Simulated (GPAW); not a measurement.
Consider InAs (zinc-blende (GaAs)1-x(InAs)x, x = 1, F-43m).

```cif
data_structure
_symmetry_space_group_name_H-M 'P 1'
_symmetry_Int_Tables_number 1
_cell_length_a 8.5673
_cell_length_b 8.5673
_cell_length_c 8.5673
_cell_angle_alpha 60.000
_cell_angle_beta 60.000
_cell_angle_gamma 60.000
_cell_volume 444.65
loop_
_atom_site_label
_atom_site_type_symbol
_atom_site_fract_x
_atom_site_fract_y
_atom_site_fract_z
_atom_site_occupancy
In1 In 0.00000 0.00000 0.00000 1
As2 As 0.12500 0.12500 0.12500 1
In3 In 0.00000 0.00000 0.50000 1
As4 As 0.12500 0.12500 0.62500 1
In5 In 0.00000 0.50000 0.00000 1
As6 As 0.12500 0.62500 0.12500 1
In7 In 0.00000 0.50000 0.50000 1
As8 As 0.12500 0.62500 0.62500 1
In9 In 0.50000 0.00000 0.00000 1
As10 As 0.62500 0.12500 0.12500 1
In11 In 0.50000 0.00000 0.50000 1
As12 As 0.62500 0.12500 0.62500 1
In13 In 0.50000 0.50000 0.00000 1
As14 As 0.62500 0.62500 0.12500 1
In15 In 0.50000 0.50000 0.50000 1
As16 As 0.62500 0.62500 0.62500 1
```

Absorber: atom 2, with 4 In at 2.62 Å (tetrahedral). Method: GPAW, PBE, excited-electron core hole (neutral cell), 16-atom cell with 8.6 Å between holes, 4×4×4 k points, dipole transitions, Gaussian full width 2.14 eV up to 4 eV, rising linearly to 3.5 eV at 25 eV.

What does the As K edge look like?

Main maxima up to 27 eV above the zero (height): 3.2 eV (1.52), 12.4 eV (0.89) and 21.6 eV (1.01). A K edge sees empty p states on the absorber. 

The As K spectrum (energy from the lowest empty level; intensity scaled to a mean of 1 over the first 20 eV):

```csv
E (eV),intensity
-2.0,0.02
-1.0,0.20
0.0,0.74
1.0,1.27
2.0,1.41
3.0,1.51
4.0,1.45
5.0,1.38
6.0,1.32
7.0,1.15
8.0,0.86
9.0,0.63
10.0,0.66
11.0,0.80
12.0,0.88
13.0,0.88
14.0,0.85
15.0,0.82
16.0,0.77
17.0,0.73
18.0,0.80
19.0,0.91
20.0,0.97
21.0,1.00
22.0,1.00
23.0,0.93
24.0,0.82
25.0,0.77
26.0,0.85
27.0,1.00
28.0,1.11
```

The script folds with a Gaussian, whereas the core hole's own line is a Lorentzian, so the onset is too steep and the first peak too high. The unit cell's mesh shows no gap over 0.35 eV. That is right for a metallic compound; for a small-gap or correlated insulator it would be the fault of the functional or of the assumed magnetic order, and the hole would be screened too well.

What the underlying runs cost (GPAW, PBE, InAs, 16 atoms, cutoff 400 eV), all on 4 MPI ranks of Arm Neoverse N1, shared host:

| run | k-mesh | spectrum's k-mesh | empty bands | core hole | wall time |
| --- | --- | --- | --- | --- | --- |
| SCF | 4×4×4 | – | – | – | 2.1 min |
| core-level spectrum | 3×3×3 | 4×4×4 | 227 | XCH | 8.3 min |

[Banner, clock and machine lines of the logs are left out without a mark of their own.]

[Logs are printed without paths, hosts, clocks, repeated set-up lines and the standing remarks that a program may print on its own settings, such as how far it seeks lower states.]

[Hosts, paths, dates, database ids (printed as entryN), source tags and the programs' standing remarks are cut or masked in the printed files.]

[Lists of maxima count a maximum above −3 eV only where it reaches 4 % of the highest in the window and stands out from its surroundings by 2 % of it (1.5 % where it reaches 55 %); shoulders and weaker maxima are passed over, and of the rest the first, up to two pre-edge ones and the few strongest are named.]
